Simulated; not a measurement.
# How the conductance of NbN/AlN/TiC changes with thickness, part 6 of 6

Aim: the conductance of NbN/AlN/TiC junctions as the barrier thickens. The lower electrode is NbN rock salt(111), the upper one TiC rock salt(111); the barrier is AlN wurtzite(0001) (whole bilayers). In the first transport cell, after relaxation, the nearest pair of electrode and barrier is Nb–N at 2.52 Å, at a slant, at the lower face and C–N at 2.36 Å, along the normal, at the upper one. All share a net of side 3.125 Å, which strains the lower electrode by +0.0 %, the upper one by +2.1 % and the barrier by -0.2 %, against typed lattice constants near PBE's. The first steps treat the bulk electrodes alone.

PBE DFT, plane waves, PAW files (the session's first sound run).

So far. Step 9 (Conductance on a fine mesh, atomic planes in the …): G = 4.6e8 S/m² (1/G = 2174 Ω µm²), 0.018 times the step before of this kind. The largest error estimate is 93 %, from the leads' potential steps. In the worse lead the potential repeats within 31 meV, which the program flags as too much for a lead, so G carries that doubt. Step 11 (Fit against thickness): From the end points alone, β = ln(6.48e+13 / 4.6e+08) / 15.20 Å = 11.86 / 15.20 Å = 0.78 Å⁻¹.

## (13) A check of the settings, 34 atoms: output.transmission.kmesh = [45, 45]

This step: PBE DFT, plane waves, PAW files; ballistic transmission by layer matching between semi-infinite leads; changed: output.transmission.kmesh = [45, 45].

System of this step: NbN/AlN/TiC. The cell holds 34 atoms: 8 Nb, 9 N, 2 Al, 8 C and 7 Ti. Cell: a = 3.125 Å, b = 3.125 Å, c = 55.568 Å, α = 90.0°, β = 90.0°, γ = 120.0°. Regions: left electrode, 15 atoms (8 Nb and 7 N); barrier, 4 atoms (2 N and 2 Al); right electrode, 15 atoms (8 C and 7 Ti). Vacuum lies along c.

This run repeats an earlier one, its twin (the conductance run, 4 atomic planes between the electrodes), with one setting changed (output.transmission.kmesh; files written aside). It is meant to test whether the mesh across the current is converged. Where the input is shown as a difference, that is against the step before, not the twin.

The input, input.yaml:

```yaml
crystal:
  lattice:
    - [3.125, 0.0, 0.0]
    - [-1.5625, 2.7063293868, 0.0]
    - [0.0, 0.0, 55.568424005]
  atoms:
    - { symbol: Nb, position: [0.33333333, 0.66666667, 0.1259708211] }
    - { symbol: "N", position: [0.66666667, 0.33333333, 0.1489427518] }
    - { symbol: Nb, position: [0.0, 0.0, 0.1719146825] }
    - { symbol: "N", position: [0.33333333, 0.66666667, 0.1948866132] }
    - { symbol: Nb, position: [0.66666667, 0.33333333, 0.2178585438] }
    - { symbol: "N", position: [0.0, 0.0, 0.2408304745] }
    - { symbol: Nb, position: [0.33333333, 0.66666667, 0.2638024052] }
    - { symbol: "N", position: [0.66666667, 0.33333333, 0.2867743359] }
    - { symbol: Nb, position: [0.0, 0.0, 0.3097462666] }
    - { symbol: "N", position: [0.33333333, 0.66666667, 0.3327181973] }
    - { symbol: Nb, position: [0.66666667, 0.33333333, 0.3556901279] }
    - { symbol: "N", position: [0.0, 0.0, 0.3786620586] }
    - { symbol: Nb, position: [0.33333333, 0.66666667, 0.4016339893] }
    - { symbol: "N", position: [0.66666667, 0.33333333, 0.42460592] }
    - { symbol: Nb, position: [0.0, 0.0, 0.4471312863] }
    - { symbol: "N", position: [0.33333333, 0.66666667, 0.4787262689] }
    - { symbol: Al, position: [0.66666667, 0.33333333, 0.4910616038] }
    - { symbol: "N", position: [0.66666667, 0.33333333, 0.5246905507] }
    - { symbol: Al, position: [0.33333333, 0.66666667, 0.5389967367] }
    - { symbol: C, position: [0.66666667, 0.33333333, 0.5671277984] }
    - { symbol: Ti, position: [0.0, 0.0, 0.5847858814] }
    - { symbol: C, position: [0.33333333, 0.66666667, 0.6070353658] }
    - { symbol: Ti, position: [0.66666667, 0.33333333, 0.6292848502] }
    - { symbol: C, position: [0.0, 0.0, 0.6515343346] }
    - { symbol: Ti, position: [0.33333333, 0.66666667, 0.6737838191] }
    - { symbol: C, position: [0.66666667, 0.33333333, 0.6960333035] }
    - { symbol: Ti, position: [0.0, 0.0, 0.7182827879] }
    - { symbol: C, position: [0.33333333, 0.66666667, 0.7405322723] }
    - { symbol: Ti, position: [0.66666667, 0.33333333, 0.7627817568] }
    - { symbol: C, position: [0.0, 0.0, 0.7850312412] }
    - { symbol: Ti, position: [0.33333333, 0.66666667, 0.8072807256] }
    - { symbol: C, position: [0.66666667, 0.33333333, 0.82953021] }
    - { symbol: Ti, position: [0.0, 0.0, 0.8517796945] }
    - { symbol: C, position: [0.33333333, 0.66666667, 0.8740291789] }
kpoints:
  mp_grid: { grid: [12, 12, 1] }
scf:
  occupations: { method: fermi_dirac, width: 0.1 }
  max_iter: 150
hamiltonian:
  xc: pbe
output:
  transmission:
    kmesh: [45, 45]
    e_range: [-0.26, 0.27]
    de: 0.0375
    leads: [[6, 8], [26, 28]]
```

Run with:

```console
$ dft run input.yaml --threads 4 --pin off --max-ram 12288MiB --backend cpu --events-out ev --progress --plain --runs-dir out
```

Numbers of over 12 decimals in the logs are rounded to 6 here.

Log:

```text
[...]
Crystal: 34 atoms, lattice volume = 469.958 Å³
Basis set: ecut = 420 eV, 9125 PW (Γ)
Bands: 170, of which v1, the nominal top of the filled ones, is band 136 counted from 1 (135 counted from 0)
Symmetry: 6 space group operations
[...]
k-points: 19 of 144 (time reversal used)
[...]
SCF iter   1: F=—  HF=-60478.319046 eV  |F-HF|=—  |Δ(HF+E_count)|=         —  Δρ=3.13e-2  dr2=1.02e3  ethr=1.77e-3  ⟨swp⟩=6.8  Hψ=14451  notcnv=0
[...]
SCF iter  13: F=-60475.927351 eV  HF=-60475.927351 eV  |F-HF|=2.09e-8  |Δ(HF+E_count)|=   3.49e-9  Δρ=9.47e-7  dr2=2.39e-8  ethr=3.69e-11  ⟨swp⟩=11.1  Hψ=7877  notcnv=0
SCF 1 converged in 13 iterations: F = -60475.927351 eV  dr2 = 2.39e-8
[...]
transmission: 768 of 7680 steps passed
transmission: 1536 of 7680 steps passed
[...]
transmission: 7680 of 7680 steps passed
SCF converged after 13 iterations
Free energy (F): -60475.927351 eV
[...]
Internal energy: -60475.418150 eV  (E = F + TS)
E sigma→0 (E₀):  -60475.672750 eV
Entropy (-TS):   -0.509202 eV (-14.977 meV/atom)
Fermi energy:    11.353016 eV
[...]
--- Band table (eV; the first three rows and the last of 19) ---
  k-point 0: bands = [... 132 lower, 10.8065, 11.0077, 11.0077, 11.1298, 11.3109, 11.3109, 11.5046, 11.5046, ... 30 higher]
  k-point 1: bands = [... 132 lower, 10.8989, 10.9142, 10.9645, 11.1397, 11.2188, 11.3952, 11.4298, 11.4332, ... 30 higher]
  k-point 2: bands = [... 132 lower, 10.8661, 10.8682, 10.9236, 11.1414, 11.1890, 11.3457, 11.3693, 11.3825, ... 30 higher]
  k-point 18: bands = [... 132 lower, 10.9694, 11.0937, 11.1485, 11.2837, 11.3538, 11.5762, 11.7654, 11.9483, ... 30 higher]
--- Transmission ---
  basis      : 73 plane waves across, 40 finite elements along
  points     : 192, standing for a mesh of 45 x 45
[...]
filled         : 18.2 meV under the level at which it is neutral
    channels       : 1.815802e0 a spin
[...]
slowest decay  : 0.0095 /Å at (0.2000, 0.2000)
[...]
filled         : 11.2 meV over the level at which it is neutral
    channels       : 3.837037e-1 a spin
[...]
slowest decay  : 0.0049 /Å at (0.1778, 0.0444)
  junction   : crystal 0 to crystal 1, 17.34 to 39.83 Å
    transmission   : 6.542889e-2 a spin
    conductance    : 6.3624e13 S/m² at 300 K (6.3794e13 on every other energy)
[...]
resistance     : 1.4049e-2 Ω µm² beyond half of each lead's own
```

It took 9 min on 4 threads of Arm Neoverse N1, shared host; peak memory 2.5 GiB; 32 min of CPU time.

This step gave:

- free energy: -60475.9274 eV
- Fermi energy: 11.35 eV
- transmission at the Fermi level (a spin, zone mean): 0.06543
- channels of the lower lead: 1.816
- channels of the upper lead: 0.3837
- potential step in the lower lead: 17.8 meV
- ballistic conductance of the lower lead: 1.65e15 S/m²
- potential step in the upper lead: 33.2 meV
- ballistic conductance of the upper lead: 3.66e14 S/m²
- junction conductance: 6.36e13 S/m²
- error estimates by source, in the log's order: 0.3, 0, 22.7, 4.3 %
- resistance-area product beyond the leads: 0.01405 Ω um²

One spin. Table of transmission, zone mean by energy, zero at the Fermi level:

```csv
energy (eV),"transmission, zone mean"
-0.260,0.0296
-0.223,0.0313
-0.185,0.0382
-0.147,0.0434
-0.110,0.0503
-0.072,0.0585
-0.035,0.0668
0.003,0.0654
0.040,0.0750
0.077,0.0849
0.115,0.0933
0.152,0.0929
0.190,0.0978
0.228,0.109
0.265,0.115
```

One spin. Table of open channels, zone mean by energy, zero at the Fermi level:

```csv
energy (eV),lower lead,upper lead
-0.260,1.82,0.357
-0.223,1.83,0.342
-0.185,1.86,0.321
-0.147,1.85,0.307
-0.110,1.88,0.330
-0.072,1.80,0.363
-0.035,1.78,0.390
0.003,1.82,0.384
0.040,1.78,0.425
0.077,1.83,0.452
0.115,1.85,0.458
0.152,1.87,0.467
0.190,1.87,0.490
0.228,1.86,0.517
0.265,1.90,0.526
```

Transmission over k1 and k2. At 0.0025 eV from the Fermi level.

Values, 12 rows by 16 columns, each cell a mean:
```
0.021 0.032 0.004 0.000 0.000 0.000 0.008 0.031 0.025 0.009 0.000 0.000 0.000 0.000 0.001 0.016
0.011 0.064 0.150 0.162 0.000 0.000 0.109 0.203 0.048 0.027 0.000 0.000 0.000 0.000 0.000 0.000
0.000 0.058 0.366 0.510 0.189 0.000 0.055 0.469 0.492 0.106 0.000 0.000 0.000 0.000 0.000 0.000
0.000 0.000 0.011 0.178 0.245 0.037 0.000 0.144 0.290 0.037 0.000 0.000 0.000 0.000 0.000 0.000
0.000 0.000 0.000 0.000 0.000 0.003 0.017 0.015 0.007 0.000 0.000 0.000 0.000 0.000 0.000 0.000
0.026 0.116 0.362 0.370 0.137 0.012 0.023 0.017 0.019 0.013 0.030 0.298 0.480 0.169 0.037 0.022
0.022 0.037 0.169 0.480 0.298 0.030 0.013 0.019 0.017 0.023 0.012 0.137 0.370 0.362 0.116 0.026
0.000 0.000 0.000 0.000 0.000 0.000 0.000 0.007 0.015 0.017 0.003 0.000 0.000 0.000 0.000 0.000
0.000 0.000 0.000 0.000 0.000 0.000 0.037 0.290 0.144 0.000 0.037 0.245 0.178 0.011 0.000 0.000
0.000 0.000 0.000 0.000 0.000 0.000 0.106 0.492 0.469 0.055 0.000 0.189 0.510 0.366 0.058 0.000
0.000 0.000 0.000 0.000 0.000 0.000 0.027 0.048 0.203 0.109 0.000 0.000 0.162 0.150 0.064 0.011
0.016 0.001 0.000 0.000 0.000 0.000 0.009 0.025 0.031 0.008 0.000 0.000 0.000 0.004 0.032 0.021
```
Columns: k1 (b1) from -0.489 to 0.489; rows upwards: k2 (b2) from -0.489 to 0.489.

The conductance is 6.4e13 S/m² against 6.5e13 S/m² in the twin: a change of -2 %, at 1.6 times the CPU time.

## (14) What came out

```
1/G at 6.67 Å gap : 0.0154 Ω um²
1/G at 21.9 Å gap : 2174 Ω um²
decay constant β  : 0.78 Å⁻¹
```

A fit of ln G against d gives β = 0.78 Å⁻¹, and step by step the slopes are 0.79, 0.76 and 0.80 Å⁻¹. They agree within a fifth, so G falls as one exponential, by a factor of ten every 3.0 Å. At the Fermi level the layers of the barrier in the wide-window run (8 planes) hold from 0.018 to 0.89 states an eV and atom. A semilocal functional narrows gaps, which tends to make the decay too slow. The program's largest error estimate on these conductances is 93 %, from the leads' potential steps, in the run that gave 4.6e8 S/m², so that value may be off by a large factor, and what is derived from it shares the doubt. In 4 of these 4 runs a lead's potential steps by more than 25 meV, which the program flags as too much. No spin-orbit coupling, phonons, disorder or image charges enter; the interfaces are ordered, one cell wide and lattice-matched by strain. Semilocal gaps are too small, which can bring a band edge of the barrier nearer to the Fermi level than it is.

[Logs are printed without paths, hosts, clocks, repeated set-up lines and the standing remarks that a program may print on its own settings, such as how far it seeks lower states.]

[Hosts, paths, dates, database ids (printed as entryN), source tags and the programs' standing remarks are cut or masked in the printed files.]
